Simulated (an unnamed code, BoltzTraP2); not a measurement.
## Strain and the band edges of MgSnS2 (invented, alpha-NaFeO2 type)

What does a small strain do to the gap and valleys of MgSnS2 (invented, alpha-NaFeO2 type)? The cell was relaxed beforehand at this level; its volume lies 8.9 % over that of the starting entry.

Main program and level: unnamed code; DFT PBEsol, scalar-relativistic, plane waves, PAW.

## Step 1: Starting point

The structure is trigonal, space group R-3m (No. 166). The conventional cell has a = 3.869 Å, b = 3.869 Å, c = 19.297 Å, α = 90.00°, β = 90.00°, γ = 120.00°. Nearest to Mg lie 6 S at 2.64 Å. Nearest to Sn lie 6 S at 2.87 Å. Nearest to S lie 3 Mg at 2.64 Å and 3 Sn at 2.87 Å. Farther neighbours and most contacts between anions are not listed.

## Step 2: Tighter thresholds

The runs that follow take small differences, which need a base closer to rest than an ordinary relaxation gives.

Contents of input.yaml:

```yaml
crystal:
  lattice:
    - [1.9347157967, 1.117008686, 6.4324179715]
    - [-1.9347157967, 1.117008686, 6.4324179715]
    - [0.0, -2.234017372, 6.4324179715]
  atoms:
    - { symbol: Mg, position: [1.0, 0.0, 0.0] }
    - { symbol: Sn, position: [0.5, 0.5, 0.5] }
    - { symbol: S, position: [0.2602117489, 0.2602117489, 0.2602117489] }
    - { symbol: S, position: [0.7397882511, 0.7397882511, 0.7397882511] }
kpoints:
  mp_grid: { grid: [12, 12, 12] }
hamiltonian:
  xc: pbesol
scf:
  occupations: { method: fixed }
output:
  forces: true
  stress: true
  eigenvalues: true
  write_density: true
  write_potential: true
  elf: true
  volumetric_format: npy
relax:
  adjacent_minimum: "off"
  f_tol: 0.001
  max_steps: 60
  cell: { stress_tol: 0.01 }
```

The run is started by

```sh
> dft run input.yaml --threads 2 --pin off --max-ram 5120MiB --backend cpu --events-out ev --progress --plain --runs-dir out
```

Numbers of over 12 decimals in the logs are rounded to 6 here.

The log of the run:

```text
[...]
cell:  # Å, volume = 83.4076 Å³
    - [1.934585, 1.116933, 6.433379]
    - [-1.934585, 1.116933, 6.433379]
    - [0, -2.233866, 6.433379]
  atoms:
    - { symbol: Mg, position: [1.000000, 0.0, 5.551115123125783e-17] }
    - { symbol: Sn, position: [0.500000, 0.500000, 0.500000] }
    - { symbol: S, position: [0.260222, 0.260222, 0.260222] }
    - { symbol: S, position: [0.739778, 0.739778, 0.739778] }
[key lines of the parts left out:]
SCF converged after 5 iterations
Free energy (F): -9635.197650 eV
Fermi energy:    8.740725 eV
P = ⅓ Tr σ = -0.0032 GPa (-0.032 kbar)
```

Wall time 19 s (2 threads of Intel Xeon Platinum 8488C (Sapphire Rapids), shared host); peak memory 0.65 GiB.

Little changed from the start: no atom moved by 0.005 Å and no cell edge by 0.1 %.

Numbers from this step:

```
free energy                         : -9635.1976 eV
pressure                            : -0.003243 GPa
energy per atom                     : -2408.7994 eV
volume per atom                     : 20.85 Å³
VBM k                               : -0.5, -0.5, -0.5
CBM k                               : 0, -0.5, -0.5
gap on the ground-state mesh        : 0.3907 eV
direct gap on the ground-state mesh : 0.7879 eV
```

## Step 3: Effective masses

Central differences along 13 directions give the curvature at each extremum. Two step lengths are used, which the caption names.

Contents of input.yaml:

```yaml
crystal:
  lattice:
    - [1.9345851029, 1.11693323, 6.4333790378]
    - [-1.9345851029, 1.11693323, 6.4333790378]
    - [0.0, -2.2338664599, 6.4333790378]
  atoms:
    - { symbol: Mg, position: [1.0, 0.0, 0.0] }
    - { symbol: Sn, position: [0.5, 0.5, 0.5] }
    - { symbol: S, position: [0.2602223733, 0.2602223733, 0.2602223733] }
    - { symbol: S, position: [0.7397776267, 0.7397776267, 0.7397776267] }
kpoints:
  mp_grid: { grid: [12, 12, 12] }
hamiltonian:
  xc: pbesol
scf:
  occupations: { method: gaussian, width: 0.01 }
  n_extra_bands: 10
output:
  eigenvalues: true
  eigenstates:
    kpoints:
      - [0.0, -0.5, -0.5]
      - [0.00246319, -0.50246319, -0.5]
      - [0.001422124, -0.498577876, -0.502844247]
      - [0.008191233, -0.491808767, -0.491808767]
      - [0.002747332, -0.500736145, -0.502011186]
      - [0.000736145, -0.502747332, -0.497988814]
      - [0.007533815, -0.495949662, -0.494207924]
      - [-0.004050338, -0.507533815, -0.505792076]
      [... 204 more points cut here ...]
checkpoint:
  read: start.run
  write: ck
  compress: false
  write_wavefunctions: false
  write_every: 100000
```

The log of the run:

```text
Warning: checkpoint.read: basis.xc_grid differs: saved 2, current 1 (points along each axis for each point of the dense box; where the key is left out runs that use forces, runs that use the stress, dielectric runs by a finite field, finite-displacement phonons, runs of phonons.displacement_patterns under a GGA or a meta-GGA, phonons by method: dfpt, dielectric runs by the response, runs on support functions, runs on [...]
[...]
--- Band table (eV; the first three rows and the last of 189) ---
  k-point 0: bands = [... 14 lower, 6.1392, 6.3787, 6.3787, 6.4019, 9.8723, 11.2132, 11.2132, 13.0007, ... 6 higher]
  k-point 1: bands = [... 14 lower, 6.0648, 6.2360, 6.3072, 7.2098, 10.1500, 10.8191, 11.3144, 13.3338, ... 6 higher]
  k-point 2: bands = [... 14 lower, 5.8807, 6.1190, 6.1504, 7.7067, 10.2030, 10.8355, 11.5411, 13.2741, ... 6 higher]
  k-point 188: bands = [... 14 lower, 6.0142, 6.4924, 6.4924, 8.7407, 9.5287, 11.5635, 11.5635, 12.0763, ... 6 higher]
[key lines of the parts left out:]
SCF converged after 7 iterations
Free energy (F): -9635.197675 eV
Fermi energy:    8.935923 eV
```

It took 12 s on 2 threads; peak memory 0.65 GiB; 24 s of CPU time.

This step gave:

| Item | Value |
| --- | --- |
| free energy | -9635.1977 eV |
| gap | 0.3907 eV |
| least direct gap at the extrema | 0.7879 eV |

Principal masses from central differences at 0.008 and 0.03 1/Å; none where several bands meet, where no mass tensor could be fitted or where the gap at the point is too small for a parabola. Band extrema:

| band | point | k1 | k2 | k3 | valleys in the zone | degeneracy | E - E_VBM (eV) | direct gap there (eV) | m1 (m_e) | m2 (m_e) | m3 (m_e) | DOS mass of one valley (m_e) | conductivity mass (m_e) | non-parabolicity (1/eV) |
| --- | --- | --- | --- | --- | --- | --- | --- | --- | --- | --- | --- | --- | --- | --- |
| conduction | F | 0 | -0.5 | -0.5 | 3 | 1 | 0.3907 | 2.933 | 0.177 | 0.263 | 2.13 | 0.463 | 0.303 | - |
| conduction | (0.23,0.5,0.77) | 0.2286 | -0.5 | -0.2286 | 6 | 1 | 0.58 | 2.754 | 0.212 | 0.431 | 0.511 | 0.36 | 0.334 | - |
| conduction | L | 0 | 0 | -0.5 | 3 | 1 | 0.679 | 2.3 | 0.198 | 0.233 | 0.676 | 0.315 | 0.277 | - |
| valence | T | -0.5 | -0.5 | -0.5 | 1 | 1 | 0 | 0.7879 | 0.146 | 0.831 | 0.831 | 0.466 | 0.324 | - |

The refined gap is 0.391 eV, within a few meV of the value on the ground-state mesh.

## Step 4: Strained cell: uniform, +0.5 %

Uniform scaling of the cell gives the volume potentials and the stiffness against it.

The cell differs from the one that the last finished run ended in (a 6.810 → 6.844 Å, b 6.810 → 6.844 Å, c 6.810 → 6.844 Å).

Contents of input.yaml:

```yaml
crystal:
  lattice:
    - [1.9442580285, 1.1225178961, 6.465545933]
    - [-1.9442580285, 1.1225178961, 6.465545933]
    - [0.0, -2.2450357922, 6.465545933]
  atoms:
    - { symbol: Mg, position: [1.0, 0.0, 0.0] }
    - { symbol: Sn, position: [0.5, 0.5, 0.5] }
    - { symbol: S, position: [0.2602223733, 0.2602223733, 0.2602223733] }
    - { symbol: S, position: [0.7397776267, 0.7397776267, 0.7397776267] }
kpoints:
  mp_grid: { grid: [9, 9, 9] }
hamiltonian:
  xc: pbesol
scf:
  occupations: { method: gaussian, width: 0.01 }
  n_extra_bands: 7
output:
  forces: true
  stress: true
  eigenvalues: true
  eigenstates:
    kpoints:
      - [0.0, 0.5, 0.5]
      - [0.5, 0.0, 0.5]
      - [0.5, 0.5, 0.0]
      - [-0.228644499, 0.5, 0.228644499]
      - [-0.228644499, 0.228644499, 0.5]
      - [0.5, -0.228644499, 0.228644499]
      - [0.0, 0.0, 0.5]
      - [0.0, 0.5, 0.0]
      - [0.5, 0.0, 0.0]
      - [0.5, 0.5, 0.5]
  write_potential: true
  volumetric_format: npy
relax:
  adjacent_minimum: "off"
  f_tol: 0.002
  max_steps: 30
```

The log of the run:

```text
[...]
--- Relaxed structure (3 steps of the walk, 3 accepted, 0 SCFs on fresh bases) ---
  F+E_penalty+E_count = -9635.19358500 eV   max|allowed force component| = 1.452e-5 eV/Å
  atoms:
    - { symbol: Mg, position: [1.0, 0.0, 0.0] }
    - { symbol: Sn, position: [0.500000, 0.500000, 0.5] }
    - { symbol: S, position: [0.260140, 0.260140, 0.260140] }
    - { symbol: S, position: [0.739860, 0.739860, 0.739860] }
[key lines of the parts left out:]
SCF converged after 4 iterations
Free energy (F): -9635.193585 eV
Fermi energy:    8.689472 eV
P = ⅓ Tr σ = -1.0037 GPa (-10.037 kbar)
```

Elapsed: 9.5 s, on 2 threads; peak memory 0.52 GiB; 18 s of CPU time.

No atom moved by 0.005 Å in the relaxation.

From the run's Fermi level; bands 1 to 18 are filled. Levels at the listed points:

| k1 | k2 | k3 | band 16 (eV) | band 17 (eV) | band 18 (eV) | band 19 (eV) | band 20 (eV) | band 21 (eV) |
| --- | --- | --- | --- | --- | --- | --- | --- | --- |
| 0 | 0.5 | 0.5 | -3.616 | -2.705 | -2.655 | 0.2491 | 1.999 | 2.162 |
| 0.5 | 0 | 0.5 | -3.616 | -2.705 | -2.655 | 0.2491 | 1.999 | 2.162 |
| 0.5 | 0.5 | 0 | -3.616 | -2.705 | -2.655 | 0.2491 | 1.999 | 2.162 |
| -0.2286 | 0.5 | 0.2286 | -3.682 | -3.383 | -2.317 | 0.4394 | 1.974 | 3.043 |
| -0.2286 | 0.2286 | 0.5 | -3.682 | -3.383 | -2.317 | 0.4394 | 1.974 | 3.043 |
| 0.5 | -0.2286 | 0.2286 | -3.682 | -3.383 | -2.317 | 0.4394 | 1.974 | 3.043 |
| 0 | 0 | 0.5 | -3.508 | -3.421 | -1.778 | 0.5339 | 2.123 | 2.893 |
| 0 | 0.5 | 0 | -3.508 | -3.421 | -1.778 | 0.5339 | 2.123 | 2.893 |
| 0.5 | 0 | 0 | -3.508 | -3.421 | -1.778 | 0.5339 | 2.123 | 2.893 |
| 0.5 | 0.5 | 0.5 | -2.37 | -2.37 | -0.197 | 0.6025 | 2.651 | 2.651 |

The pressure is -1.00 GPa.

## Step 5: Strained cell: uniform, -0.5 %

The same strain reversed: the difference of the two runs gives the linear term.

The cell differs from the one that the last finished run ended in (a 6.844 → 6.776 Å, b 6.844 → 6.776 Å, c 6.844 → 6.776 Å).

input.yaml: that of step 4 with these lines changed.

```diff
@@ -2,5 +2,5 @@
   lattice:
-    - [1.9442580285, 1.1225178961, 6.465545933]
-    - [-1.9442580285, 1.1225178961, 6.465545933]
-    - [0.0, -2.2450357922, 6.465545933]
+    - [1.9249121774, 1.1113485638, 6.4012121427]
+    - [-1.9249121774, 1.1113485638, 6.4012121427]
+    - [0.0, -2.2226971276, 6.4012121427]
   atoms:
```

The log of the run:

```text
[...]
Crystal: 4 atoms, lattice volume = 82.163 Å³
Basis set: ecut = 420 eV, 1629 PW (Γ), FFT grids on a1−a2, a2, −a2+a3, exchange–correlation on 54×96×54 points (8 copies of the dense FFT grid, shifted against one another)
Bands: 25, of which v1, the nominal top of the filled ones, is band 18 counted from 1 (17 counted from 0)
Symmetry: 12 space group operations
[...]
--- Relaxed structure (3 steps of the walk, 3 accepted, 0 SCFs on fresh bases) ---
  F+E_penalty+E_count = -9635.19350404 eV   max|allowed force component| = 8.700e-6 eV/Å
  atoms:
    - { symbol: Mg, position: [1.0, 5.551115123125783e-17, 0.0] }
    - { symbol: Sn, position: [0.500000, 0.500000, 0.500000] }
    - { symbol: S, position: [0.260300, 0.260300, 0.260300] }
    - { symbol: S, position: [0.739700, 0.739700, 0.739700] }
[key lines of the parts left out:]
SCF converged after 4 iterations
Free energy (F): -9635.193504 eV
Fermi energy:    9.135664 eV
P = ⅓ Tr σ = 1.0674 GPa (10.674 kbar)
```

Run time: 9.3 s. Hardware: 2 threads; peak memory 0.52 GiB.

No atom moved by 0.005 Å in the relaxation.

From the run's Fermi level; bands 1 to 18 are filled. Levels at the listed points:

| k1 | k2 | k3 | band 16 (eV) | band 17 (eV) | band 18 (eV) | band 19 (eV) | band 20 (eV) | band 21 (eV) |
| --- | --- | --- | --- | --- | --- | --- | --- | --- |
| 0 | 0.5 | 0.5 | -3.678 | -2.818 | -2.769 | 0.1922 | 1.965 | 2.13 |
| 0.5 | 0 | 0.5 | -3.678 | -2.818 | -2.769 | 0.1922 | 1.965 | 2.13 |
| 0.5 | 0.5 | 0 | -3.678 | -2.818 | -2.769 | 0.1922 | 1.965 | 2.13 |
| -0.2286 | 0.5 | 0.2286 | -3.833 | -3.523 | -2.371 | 0.3802 | 1.968 | 3.063 |
| -0.2286 | 0.2286 | 0.5 | -3.833 | -3.523 | -2.371 | 0.3802 | 1.968 | 3.063 |
| 0.5 | -0.2286 | 0.2286 | -3.833 | -3.523 | -2.371 | 0.3802 | 1.968 | 3.063 |
| 0 | 0 | 0.5 | -3.652 | -3.567 | -1.803 | 0.4837 | 2.132 | 2.916 |
| 0 | 0.5 | 0 | -3.652 | -3.567 | -1.803 | 0.4837 | 2.132 | 2.916 |
| 0.5 | 0 | 0 | -3.652 | -3.567 | -1.803 | 0.4837 | 2.132 | 2.916 |
| 0.5 | 0.5 | 0.5 | -2.467 | -2.467 | -0.141 | 0.634 | 2.655 | 2.655 |

The pressure is 1.07 GPa.

## Step 6: Strained cell: along x, +0.5 %

A stretch along x gives the potentials and stresses for that axis.

input.yaml: that of step 5 with these lines changed.

```diff
@@ -2,5 +2,5 @@
   lattice:
-    - [1.9249121774, 1.1113485638, 6.4012121427]
-    - [-1.9249121774, 1.1113485638, 6.4012121427]
-    - [0.0, -2.2226971276, 6.4012121427]
+    - [1.9442580285, 1.11693323, 6.4333790378]
+    - [-1.9442580285, 1.11693323, 6.4333790378]
+    - [0.0, -2.2338664599, 6.4333790378]
   atoms:
```

The log of the run:

```text
[...]
Crystal: 4 atoms, lattice volume = 83.825 Å³
Basis set: ecut = 420 eV, 1673 PW (Γ), FFT grids on a1−a2, a2, −a2+a3, exchange–correlation on 54×96×54 points (8 copies of the dense FFT grid, shifted against one another)
Bands: 25, of which v1, the nominal top of the filled ones, is band 18 counted from 1 (17 counted from 0)
Symmetry: 4 space group operations
[...]
--- Relaxed structure (3 steps of the walk, 3 accepted, 0 SCFs on fresh bases) ---
  F+E_penalty+E_count = -9635.19688114 eV   max|allowed force component| = 4.327e-4 eV/Å
  atoms:
    - { symbol: Mg, position: [1.0, 0.0, 0.0] }
    - { symbol: Sn, position: [0.5, 0.5, 0.500000] }
    - { symbol: S, position: [0.259862, 0.259862, 0.260848] }
    - { symbol: S, position: [0.740138, 0.740138, 0.739152] }
[key lines of the parts left out:]
SCF converged after 4 iterations
Free energy (F): -9635.196881 eV
Fermi energy:    8.834045 eV
P = ⅓ Tr σ = -0.3372 GPa (-3.372 kbar)
```

Elapsed: 21 s, on 2 threads; peak memory 0.67 GiB.

Hardly anything moved in the relaxation; the energy changed by under 0.2 meV an atom.

From the run's Fermi level; bands 1 to 18 are filled. Levels at the listed points:

```
     k1       k2      k3  band 16 (eV)  band 17 (eV)  band 18 (eV)  band 19 (eV)  band 20 (eV)  band 21 (eV)
      0      0.5     0.5        -3.626        -2.732        -2.684        0.2518         2.008         2.169
    0.5        0     0.5        -3.626        -2.732        -2.684        0.2518         2.008         2.169
    0.5      0.5       0         -3.64        -2.738        -2.709        0.2277         1.955         2.145
-0.2286      0.5  0.2286        -3.722        -3.419        -2.327        0.4342         1.983         3.039
-0.2286   0.2286     0.5        -3.723        -3.424        -2.319        0.4289         2.003         3.067
    0.5  -0.2286  0.2286        -3.722        -3.419        -2.327        0.4342         1.983         3.039
      0        0     0.5        -3.583        -3.496        -1.797        0.4941         2.128         2.883
      0      0.5       0        -3.549        -3.463         -1.77        0.5279         2.156         2.921
    0.5        0       0        -3.549        -3.463         -1.77        0.5279         2.156         2.921
    0.5      0.5     0.5        -2.414          -2.4       -0.1759        0.6041         2.626         2.661
```

## Step 7: Strained cell: along x, -0.5 %

The opposite sign, so that central differences cancel the even orders.

input.yaml: that of step 6 with these lines changed.

```diff
@@ -2,4 +2,4 @@
   lattice:
-    - [1.9442580285, 1.11693323, 6.4333790378]
-    - [-1.9442580285, 1.11693323, 6.4333790378]
+    - [1.9249121774, 1.11693323, 6.4333790378]
+    - [-1.9249121774, 1.11693323, 6.4333790378]
     - [0.0, -2.2338664599, 6.4333790378]
```

The log of the run:

```text
[...]
Crystal: 4 atoms, lattice volume = 82.991 Å³
Basis set: ecut = 420 eV, 1649 PW (Γ), FFT grids on a1−a2, a2, −a2+a3, exchange–correlation on 54×96×54 points (8 copies of the dense FFT grid, shifted against one another)
Bands: 25, of which v1, the nominal top of the filled ones, is band 18 counted from 1 (17 counted from 0)
Symmetry: 4 space group operations
[...]
--- Relaxed structure (3 steps of the walk, 3 accepted, 0 SCFs on fresh bases) ---
  F+E_penalty+E_count = -9635.19687915 eV   max|allowed force component| = 5.838e-4 eV/Å
  atoms:
    - { symbol: Mg, position: [1.0, -5.551115123125783e-17, 0.0] }
    - { symbol: Sn, position: [0.5, 0.5, 0.500000] }
    - { symbol: S, position: [0.260573, 0.260573, 0.259602] }
    - { symbol: S, position: [0.739427, 0.739427, 0.740398] }
[key lines of the parts left out:]
SCF converged after 4 iterations
Free energy (F): -9635.196879 eV
Fermi energy:    8.975023 eV
P = ⅓ Tr σ = 0.3412 GPa (3.412 kbar)
```

Wall time 21 s (2 threads); peak memory 0.67 GiB; 41 s of CPU time.

Hardly anything moved in the relaxation; the energy changed by under 0.2 meV an atom.

From the run's Fermi level; bands 1 to 18 are filled. Levels at the listed points:

```
     k1       k2      k3  band 16 (eV)  band 17 (eV)  band 18 (eV)  band 19 (eV)  band 20 (eV)  band 21 (eV)
      0      0.5     0.5        -3.657        -2.779        -2.726        0.2023          1.97         2.136
    0.5        0     0.5        -3.657        -2.779        -2.726        0.2023          1.97         2.136
    0.5      0.5       0        -3.643        -2.772        -2.701        0.2257         2.024         2.162
-0.2286      0.5  0.2286        -3.779        -3.472        -2.349        0.3986         1.972          3.08
-0.2286   0.2286     0.5        -3.778        -3.468        -2.356        0.4043         1.952         3.052
    0.5  -0.2286  0.2286        -3.779        -3.472        -2.349        0.3986         1.972          3.08
      0        0     0.5        -3.562        -3.478        -1.772        0.5376         2.139          2.94
      0      0.5       0        -3.598        -3.511        -1.798        0.5032         2.111         2.901
    0.5        0       0        -3.598        -3.511        -1.798        0.5032         2.111         2.901
    0.5      0.5     0.5        -2.424        -2.409       -0.1514        0.6444         2.657         2.693
```

(Part 1 of 2 ends here.)

[Launcher and loader lines and one remark on files are left out of these logs.]

[Logs are printed without paths, hosts, clocks, repeated set-up lines and the standing remarks that a program may print on its own settings, such as how far it seeks lower states.]

[Hosts, paths, dates, database ids (printed as entryN), source tags and the programs' standing remarks are cut or masked in the printed files.]
